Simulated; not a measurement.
## InP monolayer: energy less the reference against strain, fitted and tested on a withheld row

System: InP monolayer, 1 In and 1 P in the cell. From the study “InP monolayer: modes against uniaxial strain along a, the zigzag direction, with the width clamped”.

Method: DFT PBE, scalar-relativistic, plane waves, PAW; PAW set soft_1. Settings shared by all rows: cutoff 420 eV, 9×9×1 k-mesh. The width is clamped, so the contraction across the strain that a free sheet shows is left out. The starting cell was built on a prototype and not taken from a measurement. Only the zone centre was solved, so an instability at another wavevector cannot show here.

Energies are extrapolated to zero smearing, and E0 is that at rest; the cell is clamped and the atoms are relaxed.

Computed values, one withheld:

| strain (%) | energy less the reference (meV/atom) |
| --- | --- |
| -3 | 10.39 |
| -2 | 4.59 |
| -1 | 1.14 |
| 0 | 0.00 |
| 1 | 1.12 |
| 2 | 4.43 |
| 3 | 9.86 |
| 4 | 17.33 |
| 5 | ? |

**Question.** Fit the rows given and predict the energy less the reference at strain = 5 %.

**Law.** Counted from rest, the energy starts with the square of the strain, and a cubic term holds the first anharmonic part. In symbols, E = c2 x² + c3 x³, x in %, with energy less the reference in meV/atom.

**Fit.** Least squares on 7 rows gives c2 = 1.1247 and c3 = -0.010228.

| strain (%) | computed | fit | computed − fit |
| --- | --- | --- | --- |
| -3 | 10.39 | 10.398 | -0.008 |
| -2 | 4.59 | 4.581 | 0.009 |
| -1 | 1.14 | 1.135 | 0.005 |
| 1 | 1.12 | 1.114 | 0.006 |
| 2 | 4.43 | 4.417 | 0.013 |
| 3 | 9.86 | 9.846 | 0.014 |
| 4 | 17.33 | 17.341 | -0.011 |

The cubic term is negative, so stretching costs less than compression of the same size.

**Prediction.** At strain = 5 % the law predicts 26.839 meV/atom. The computed value is 26.74 meV/atom, 0.099 below the prediction. The row lies beyond the fitted rows, so this is an extrapolation. The miss is 10 times the rms residual of the fit, 0.010.

Measured cost of this study's runs, whether or not they are used above (PBE, InP, 2 atoms, k-mesh 9×9×1, cutoff 420 eV), all on 4 threads of Arm Neoverse V2, shared host:

| run | runs | wall time |
| --- | --- | --- |
| cell relaxation | 2 | 8.9 to 9 s each |
| DFPT phonons | 9 | 16 to 23 s each |
| relaxation of atoms | 8 | 12 to 14 s each |

[Hosts, paths, dates, database ids (printed as entryN), source tags and the programs' standing remarks are cut or masked in the printed files.]
